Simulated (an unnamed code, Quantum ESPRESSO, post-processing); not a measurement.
# Charging Pb(111), 4 layers, one monolayer of F on fcc sites, part 4 of 6

Wanted: the capacitance of Pb(111), 4 layers, one monolayer of F on fcc sites by the effective screening medium.

Quantum ESPRESSO 7.5; plane-wave DFT, PBE, GBRV ultrasoft pseudopotentials; geometry by the unnamed code with PAW datasets.

So far. Step 6 (SCF with pw.x: charge 0.0159 e): The electrode's potential over the Fermi level goes from 6.246 to 7.689 eV, the far face's from 3.891 to 3.892 eV. Step 7 (Ground state: charge 0.0318 e): The electrode's potential over the Fermi level goes from 7.689 to 9.134 eV, the far face's from 3.892 to 3.896 eV.

### Step 8. Self-consistent run: charge 0.0637 e

q5.in

```
&control
  prefix = 'q5'
  outdir = './out'
  pseudo_dir = './pseudo'
  calculation = 'scf'
  tprnfor = .true.
/
&system
  ibrav = 0
  nat = 5
  ntyp = 2
  ecutwfc = 40
  ecutrho = 200
  occupations = 'smearing'
  smearing = 'mv'
  degauss = 0.02
  assume_isolated = 'esm'
  esm_bc = 'bc3'
  tot_charge = 0.0637
/
&electrons
  conv_thr = 1e-08
  mixing_beta = 0.4
  electron_maxstep = 120
  mixing_mode = 'local-TF'
  startingpot = 'file'
/
ATOMIC_SPECIES
  Pb  207.2000  pb_pbe_v1.uspp.F.UPF
  F   18.9984  f_pbe_v1.4.uspp.F.UPF
CELL_PARAMETERS angstrom
  3.50017856689006 0.00000000002887 0.00000000000000
  1.75008928342003 3.03124355672304 0.00000000000000
  0.00000000000000 0.00000000000000 26.57365149750000
ATOMIC_POSITIONS crystal
  Pb  -0.000000000000 -0.000000000000 -0.094504945922
  Pb  0.333333333333 0.333333333333 0.013040824878
  Pb  0.666666666667 0.666666666667 0.125716959778
  Pb  -0.000000000000 -0.000000000000 0.241240872613
  F   0.333333333333 0.333333333333 0.293679681110
K_POINTS automatic
  12 12 1 0 0 0
```

Launch:

```console
$ cp -r out/q4.save out/q5.save
$ OMP_NUM_THREADS=1 mpirun -n 4 pw.x -nk 4 -in q5.in > q5.out
```

The log of the run:

```text
[banner, memory and clock lines left out]
Program PWSCF v.7.5 starts
[...]
Message from routine setup:
[...]
number of electrons       =        62.94
     number of Kohn-Sham states=           38
     kinetic-energy cutoff     =      40.0000  Ry
     charge density cutoff     =     200.0000  Ry
[...]
number of k points=    19  Marzari-Vanderbilt smearing, width (Ry)=  0.0200
[...]
Dense  grid:    90749 G-vectors     FFT dimensions: (  30,  30, 240)
[...]
The initial density is read from file :
[...]
negative rho (up, down):  7.023E-02 0.000E+00
     Starting wfcs are   40 randomized atomic wfcs
[...]
negative rho (up, down):  7.095E-02 0.000E+00
[...]
estimated scf accuracy    <       2.36218635 Ry
[...]
negative rho (up, down):  7.355E-02 0.000E+00
[...]
estimated scf accuracy    <       1.07393831 Ry
[...]
negative rho (up, down):  7.212E-02 0.000E+00
[...]
estimated scf accuracy    <       0.02765779 Ry
[...]
negative rho (up, down):  6.844E-02 0.000E+00
[...]
estimated scf accuracy    <       0.01726803 Ry
[...]
negative rho (up, down):  6.837E-02 0.000E+00
[...]
estimated scf accuracy    <       0.01676091 Ry
[...]
negative rho (up, down):  6.747E-02 0.000E+00
[...]
estimated scf accuracy    <       0.01356928 Ry
[...]
negative rho (up, down):  6.691E-02 0.000E+00
[...]
estimated scf accuracy    <       0.00222246 Ry
[...]
negative rho (up, down):  6.680E-02 0.000E+00
[...]
estimated scf accuracy    <       0.00138038 Ry
[...]
negative rho (up, down):  6.746E-02 0.000E+00
[...]
estimated scf accuracy    <       0.00054745 Ry
[...]
negative rho (up, down):  6.735E-02 0.000E+00
[...]
estimated scf accuracy    <       0.00143084 Ry
[...]
negative rho (up, down):  6.780E-02 0.000E+00
[...]
estimated scf accuracy    <       0.00035796 Ry
[...]
negative rho (up, down):  6.799E-02 0.000E+00
[...]
estimated scf accuracy    <       0.00020425 Ry
[...]
negative rho (up, down):  6.886E-02 0.000E+00
[...]
estimated scf accuracy    <       0.00026035 Ry
[...]
negative rho (up, down):  6.888E-02 0.000E+00
[...]
estimated scf accuracy    <       0.00022016 Ry
[...]
negative rho (up, down):  6.909E-02 0.000E+00
[...]
estimated scf accuracy    <       0.00007006 Ry
[...]
negative rho (up, down):  6.913E-02 0.000E+00
[...]
estimated scf accuracy    <       0.00003677 Ry
[...]
negative rho (up, down):  6.980E-02 0.000E+00
[...]
estimated scf accuracy    <       0.00003672 Ry
[...]
negative rho (up, down):  7.010E-02 0.000E+00
[...]
estimated scf accuracy    <       0.00000521 Ry
[...]
negative rho (up, down):  7.007E-02 0.000E+00
[...]
estimated scf accuracy    <       0.00000319 Ry
[...]
negative rho (up, down):  7.020E-02 0.000E+00
[...]
estimated scf accuracy    <       0.00000203 Ry
[...]
negative rho (up, down):  7.027E-02 0.000E+00
[...]
estimated scf accuracy    <       0.00000047 Ry
[...]
negative rho (up, down):  7.023E-02 0.000E+00
[...]
estimated scf accuracy    <       0.00000050 Ry
[...]
negative rho (up, down):  7.022E-02 0.000E+00
[...]
estimated scf accuracy    <       0.00000009 Ry
[...]
negative rho (up, down):  7.028E-02 0.000E+00
[...]
estimated scf accuracy    <       0.00000008 Ry
[...]
negative rho (up, down):  7.027E-02 0.000E+00
[...]
the Fermi energy is   -12.0472 ev
!    total energy              =    -705.22918605 Ry
     estimated scf accuracy    <          9.0E-09 Ry
     smearing contrib. (-TS)   =       0.00151700 Ry
     internal energy E=F+TS    =    -705.23070305 Ry
[...]
one-electron contribution =  -42991.94284861 Ry
     hartree contribution      =   21491.56513768 Ry
     xc contribution           =    -262.78080387 Ry
     ewald contribution        =   21057.92781175 Ry
     convergence has been achieved in  25 iterations
     negative rho (up, down):  7.027E-02 0.000E+00
[...]
Total force =     0.025903     Total SCF correction =     0.000546
[...]
```

Numbers from this step:

```
Fermi energy                                                   : -12.05 eV
vacuum line at the lower end of the cell, over the Fermi level : 3.907 eV
slope of the potential above                                   : 1.084 eV/Å
vacuum line at the upper end of the cell, over the Fermi level : 12.05 eV
```

The electrode's potential over the Fermi level goes from 9.134 to 12.047 eV, the far face's from 3.896 to 3.907 eV.

Gauss's law asks for a slope of 180.95 q/A = 1.086 eV/Å in the gap; the run gives 1.084.

Each curve counts from the Fermi level of its own run.

The potential energy (potential at -0.0318 e) oscillates, so the rows of the table below give means over windows of 2.99 Å about each position, cut where the curve ends. Its maxima inside the range that stand out by 2 % of the span (Å: eV): -1.1: 1.18, 1.9: 1.70, 4.9: 1.79, 7.4: -3.23, 9.1: 5.50. Its minima: -2.5: -16.1, 0.3: -16.2, 3.3: -16.0, 6.4: -16.6, 7.8: -3.84.

The runs together. Potential energy against z; means over each step:

| z (Å) | potential at -0.0318 e (eV) | potential at -0.0159 e (eV) | potential at 0 e (eV) | potential at 0.0159 e (eV) | potential at 0.0318 e (eV) | potential at 0.0637 e (eV) |
| --- | --- | --- | --- | --- | --- | --- |
| -11.79 | 3.88 | 3.88 | 3.89 | 3.89 | 3.90 | 3.91 |
| -8.80 | 3.88 | 3.88 | 3.89 | 3.89 | 3.90 | 3.91 |
| -5.81 | 3.78 | 3.79 | 3.80 | 3.80 | 3.80 | 3.81 |
| -2.82 | -5.91 | -5.90 | -5.90 | -5.90 | -5.90 | -5.89 |
| 0.17 | -6.22 | -6.21 | -6.21 | -6.20 | -6.20 | -6.19 |
| 3.16 | -6.00 | -6.00 | -5.99 | -5.99 | -5.99 | -5.99 |
| 6.15 | -6.71 | -6.69 | -6.67 | -6.66 | -6.65 | -6.62 |
| 9.14 | 3.70 | 4.04 | 4.38 | 4.73 | 5.08 | 5.79 |
| 12.13 | 4.13 | 5.18 | 6.25 | 7.31 | 8.39 | 10.5 |

### Step 9. Potential against charge, and the capacitance

Numbers from this step:

| Quantity | Value |
| --- | --- |
| mean capacitance (straight-line fit) | 1.663 μF/cm² |
| effective gap ε₀/C | 5.323 Å |

Table of electrode's potential less the Fermi level by charge of the slab:

| charge of the slab (1e13 e/cm²) | electrode's potential less the Fermi level (eV) |
| --- | --- |
| -3.00 | 3.38 |
| -1.50 | 4.81 |
| 0.00 | 6.25 |
| 1.50 | 7.69 |
| 3.00 | 9.13 |
| 6.00 | 12.0 |

Differential capacitance against charge of the slab:

| charge of the slab (1e13 e/cm²) | differential capacitance (μF/cm²) |
| --- | --- |
| -2.25 | 1.68 |
| -0.75 | 1.67 |
| 0.75 | 1.66 |
| 2.25 | 1.66 |
| 4.50 | 1.65 |

### Step 10. Self-consistent run: constant Fermi level -5.5 eV

GC-SCF turns the question round: the Fermi level is set (gcscf_mu, against the electrode) and the charge is found.

mu0.in is the input of step 8 with these lines changed:

```diff
@@ -1,3 +1,3 @@
 &control
-  prefix = 'q5'
+  prefix = 'mu0'
   outdir = './out'
@@ -18,10 +18,14 @@
   esm_bc = 'bc3'
-  tot_charge = 0.0637
+  lgcscf = .true.
+  gcscf_mu = -5.5
+  gcscf_conv_thr = 0.001
 /
 &electrons
-  conv_thr = 1e-08
-  mixing_beta = 0.4
-  electron_maxstep = 120
-  mixing_mode = 'local-TF'
-  startingpot = 'file'
+  conv_thr = 1e-09
+  mixing_beta = 0.2
+  electron_maxstep = 160
+  mixing_mode = 'TF'
+  diagonalization = 'rmm-davidson'
+  diago_rmm_conv = .false.
+  diago_full_acc = .true.
 /
```

Launch:

```console
$ OMP_NUM_THREADS=1 mpirun -n 4 pw.x -nk 4 -in mu0.in > mu0.out
```

The log of the run:

```text
[banner, memory and clock lines left out]
Program PWSCF v.7.5 starts
[citation notice left out]

[...]
Message from routine iosys:
[...]
Message from routine setup:
[...]
bravais-lattice index     =            0
     lattice parameter (alat)  =       6.6144  a.u.
     unit-cell volume          =    1902.6498 (a.u.)^3
     number of atoms/cell      =            5
     number of atomic types    =            2
     number of electrons       =        63.00
     number of Kohn-Sham states=           38
     kinetic-energy cutoff     =      40.0000  Ry
     charge density cutoff     =     200.0000  Ry
     scf convergence threshold =      1.0E-09
     mixing beta               =       0.2000
     number of iterations used =            8  TF        mixing
     Exchange-correlation=  SLA  PW   PBX  PBC
                           (   1   4   3   4   0   0   0)

     Effective Screening Medium Method
     Boundary Conditions: Vacuum-Slab-Metal
     total charge in unit cell        =   0.0000
     grid points for fit at edges     =        4

     >>>>> Grand-Canonical SCF is activated <<<<<
     Initial Total Charge  =     0.000000 e
     Target Fermi Energy   =    -5.500000 eV
     Thr. of Fermi Energy  =     0.001000 eV
     Wave-shift of Kerker  =     0.400000 bohr^-1
     Wave-shift of Hartree =     1.500000 bohr^-1
     Mixing Rate of Fermi  =     0.050000

[...]
PseudoPot. # 1 for Pb read from file:
     ./pseudo/pb_pbe_v1.uspp.F.UPF
     Pseudo is Ultrasoft + core correction, Zval = 14.0
     Generated by new atomic code, or converted to UPF format
     Using radial grid of  899 points,  6 beta functions with:
                l(1) =   0
                l(2) =   0
                l(3) =   1
                l(4) =   1
                l(5) =   2
                l(6) =   2
     Q(r) pseudized with  6 coefficients,  rinner =    1.000   1.000   1.000
                                                       1.000   1.000

     PseudoPot. # 2 for F  read from file:
     ./pseudo/f_pbe_v1.4.uspp.F.UPF
     Pseudo is Ultrasoft, Zval =  7.0
     Generated by new atomic code, or converted to UPF format
     Using radial grid of  799 points,  4 beta functions with:
                l(1) =   0
                l(2) =   0
                l(3) =   1
                l(4) =   1
     Q(r) pseudized with  8 coefficients,  rinner =    0.950   0.950   0.950

     atomic species   valence    mass     pseudopotential
     Pb               14.00   207.20000     Pb( 1.00)
     F                 7.00    18.99840     F ( 1.00)

      6 Sym. Ops. (no inversion) found

[...]
number of k points=    19  Marzari-Vanderbilt smearing, width (Ry)=  0.0200
[...]
Dense  grid:    90749 G-vectors     FFT dimensions: (  30,  30, 240)

     Smooth grid:    64877 G-vectors     FFT dimensions: (  27,  27, 216)

     Check: negative core charge=   -0.000007

     Initial potential from superposition of free atoms

     starting charge      62.9906, renormalised to      63.0000

     negative rho (up, down):  6.891E-02 0.000E+00
     Starting wfcs are   40 randomized atomic wfcs

     Self-consistent Calculation

     iteration #  1     ecut=    40.00 Ry     beta= 0.20
     Davidson diagonalization with overlap
     ethr =  1.00E-05,  avg # of iterations = 53.2

     negative rho (up, down):  6.827E-02 0.000E+00

     total energy              =    -705.29413268 Ry
     estimated scf accuracy    <       0.13072870 Ry

     total charge of GC-SCF    =       0.00091504 e
     the Fermi energy          =      -5.08203015 eV
                        (error :       0.41796985 eV)

     iteration #  2     ecut=    40.00 Ry     beta= 0.20
[...]
negative rho (up, down):  6.754E-02 0.000E+00

[...]
total energy              =    -705.26390298 Ry
     estimated scf accuracy    <       0.04795029 Ry

     total charge of GC-SCF    =       0.00034210 e
     the Fermi energy          =      -5.63572232 eV
                        (error :       0.13572232 eV)

     iteration #  3     ecut=    40.00 Ry     beta= 0.20
     RMM-DIIS diagonalization
[...]
negative rho (up, down):  6.753E-02 0.000E+00

[...]
total energy              =    -705.27484486 Ry
     estimated scf accuracy    <       0.00812843 Ry

     total charge of GC-SCF    =       0.00034650 e
     the Fermi energy          =      -5.49660745 eV
                        (error :       0.00339255 eV)

     iteration #  4     ecut=    40.00 Ry     beta= 0.20
     RMM-DIIS diagonalization
[...]
negative rho (up, down):  6.811E-02 0.000E+00

[...]
total energy              =    -705.27143999 Ry
     estimated scf accuracy    <       0.00574440 Ry

     total charge of GC-SCF    =      -0.00119075 e
     the Fermi energy          =      -5.71357001 eV
                        (error :       0.21357001 eV)

     iteration #  5     ecut=    40.00 Ry     beta= 0.20
[...]
negative rho (up, down):  6.889E-02 0.000E+00

[...]
total energy              =    -705.27079396 Ry
     estimated scf accuracy    <       0.00123583 Ry

     total charge of GC-SCF    =      -0.00215440 e
     the Fermi energy          =      -5.61224203 eV
                        (error :       0.11224203 eV)

     iteration #  6     ecut=    40.00 Ry     beta= 0.20
     RMM-DIIS diagonalization
[...]
negative rho (up, down):  6.958E-02 0.000E+00

[...]
total energy              =    -705.27231223 Ry
     estimated scf accuracy    <       0.00156778 Ry

     total charge of GC-SCF    =      -0.00293303 e
     the Fermi energy          =      -5.71382451 eV
                        (error :       0.21382451 eV)

[...]
iteration # 27     ecut=    40.00 Ry     beta= 0.20
     RMM-DIIS diagonalization
     c_bands:  1 eigenvalues not converged
[...]
negative rho (up, down):  7.030E-02 0.000E+00

[...]
total energy              =    -705.27220088 Ry
     estimated scf accuracy    <          1.8E-09 Ry

     total charge of GC-SCF    =      -0.00817954 e
     the Fermi energy          =      -5.50177707 eV
                        (error :       0.00177707 eV)

     iteration # 28     ecut=    40.00 Ry     beta= 0.20
     RMM-DIIS diagonalization
     c_bands:  1 eigenvalues not converged
     c_bands:  1 eigenvalues not converged
[...]
negative rho (up, down):  7.029E-02 0.000E+00

[...]
total energy              =    -705.27222648 Ry
     estimated scf accuracy    <          1.0E-09 Ry

     total charge of GC-SCF    =      -0.00819300 e
     the Fermi energy          =      -5.50074890 eV
                        (error :       0.00074890 eV)

     iteration # 29     ecut=    40.00 Ry     beta= 0.20
     RMM-DIIS diagonalization
     c_bands:  1 eigenvalues not converged
     c_bands:  1 eigenvalues not converged
[...]
negative rho (up, down):  7.029E-02 0.000E+00

[...]
total energy              =    -705.27225003 Ry
     estimated scf accuracy    <          1.1E-09 Ry

     total charge of GC-SCF    =      -0.00820631 e
     the Fermi energy          =      -5.50053788 eV
                        (error :       0.00053788 eV)

     iteration # 30     ecut=    40.00 Ry     beta= 0.20
[...]
negative rho (up, down):  7.025E-02 0.000E+00

[...]
End of self-consistent calculation

          k = 0.0000 0.0000 0.0000 (  8225 PWs)   bands (ev):

   -28.6780 -22.7513 -22.7451 -22.7451 -22.6039 -22.5687 -22.5687 -22.5561
   -22.5561 -22.5486 -22.5148 -22.5148 -22.4297 -22.4297 -22.4073 -22.3893
   -22.3893 -22.3339 -22.3339 -22.2177 -22.2177 -16.7689 -16.1024 -15.1397
   -14.2321  -9.8005  -9.8005  -9.6160  -8.4897  -6.4565  -4.0721  -2.2561
    -1.6782  -0.8736  -0.1806   0.4788   0.4788   0.8385

          k =-0.0000 0.0962 0.0000 (  8193 PWs)   bands (ev):

   -28.6730 -22.7503 -22.7349 -22.7286 -22.5973 -22.5724 -22.5712 -22.5614
   -22.5407 -22.5388 -22.5149 -22.5015 -22.4369 -22.4298 -22.4024 -22.3867
   -22.3765 -22.3400 -22.3326 -22.2268 -22.2189 -16.6520 -15.9946 -15.0464
   -14.1436  -9.8958  -9.8193  -9.5786  -8.3600  -6.3265  -3.9682  -2.1556
    -1.5849  -0.8833  -0.7745  -0.2871  -0.0739   0.0076

[...]
the Fermi energy is    -5.5003 ev

!    total energy              =    -705.27221495 Ry
     estimated scf accuracy    <          2.6E-10 Ry

!    total charge of GC-SCF    =      -0.00823641 e
     smearing contrib. (-TS)   =       0.00133428 Ry
     internal energy E=F+TS    =    -705.27354922 Ry

     The total energy is F=E-TS. E is the sum of the following terms:
     one-electron contribution =  -43021.94609805 Ry
     hartree contribution      =   21521.57449094 Ry
     xc contribution           =    -262.83308338 Ry
     ewald contribution        =   21057.92781175 Ry
     pot.stat. contrib. (-muN) =       0.00332951 Ry

     convergence has been achieved in  30 iterations

     negative rho (up, down):  7.025E-02 0.000E+00

     Forces acting on atoms (cartesian axes, Ry/au):

     atom    1 type  1   force =     0.00000000    0.00000000    0.00103617
     atom    2 type  1   force =     0.00000000    0.00000000   -0.00117638
     atom    3 type  1   force =     0.00000000    0.00000000   -0.00014559
     atom    4 type  1   force =     0.00000000    0.00000000   -0.00051389
     atom    5 type  2   force =     0.00000000    0.00000000    0.00052210

     Total force =     0.001736     Total SCF correction =     0.000177
     SCF correction compared to forces is large: reduce conv_thr to get better values

[...]
```

Read from the output:

```
Fermi energy                                                   : -5.500 eV
charge found by GC-SCF                                         : -0.008236 e
vacuum line at the lower end of the cell, over the Fermi level : 3.884 eV
slope of the potential above                                   : -0.1401 eV/Å
vacuum line at the upper end of the cell, over the Fermi level : 5.500 eV
```

The potential energy, planar mean oscillates, so the rows of the table below give means over windows of 1 Å about each position, cut where the curve ends. Its maxima inside the range that stand out by 2 % of the span (Å: eV): -1.1: 1.18, 1.9: 1.71, 4.9: 1.79, 7.4: -3.16, 9.4: 6.00. Its minima: -2.5: -16.1, 0.3: -16.2, 3.3: -16.0, 6.4: -16.6, 7.8: -3.73.

Electrostatic potential energy of an electron; zero at the Fermi level. The potential energy, planar mean by z; means over each step:

| z (Å) | potential energy, planar mean (eV) |
| --- | --- |
| -13 | 3.88 |
| -12 | 3.88 |
| -11 | 3.88 |
| -10 | 3.88 |
| -9 | 3.88 |
| -8 | 3.88 |
| -7 | 3.88 |
| -6 | 3.87 |
| -5 | 3.72 |
| -4 | 2.15 |
| -3 | -9.68 |
| -2 | -9.49 |
| -1 | 0.122 |
| 0 | -11.7 |
| 1 | -7.18 |
| 2 | 0.643 |
| 3 | -11.6 |
| 4 | -6.96 |
| 5 | 0.851 |
| 6 | -11.2 |
| 7 | -9.01 |
| 8 | -0.409 |
| 9 | 5.77 |
| 10 | 5.95 |
| 11 | 5.82 |
| 12 | 5.68 |
| 13 | 5.56 |

Gauss's law asks for a slope of 180.95 q/A = -0.140 eV/Å in the gap; the run gives -0.140.

[end of part 4 of 6]

[Logs are printed without paths, hosts, clocks, repeated set-up lines and the standing remarks that a program may print on its own settings, such as how far it seeks lower states.]

[Hosts, paths, dates, database ids (printed as entryN), source tags and the programs' standing remarks are cut or masked in the printed files.]

[Maps of the electrostatic potential energy from the unnamed code leave out the sawtooth potential of an applied field or a dipole correction, so their vacuum need not be flat; planar profiles and work functions include it.]
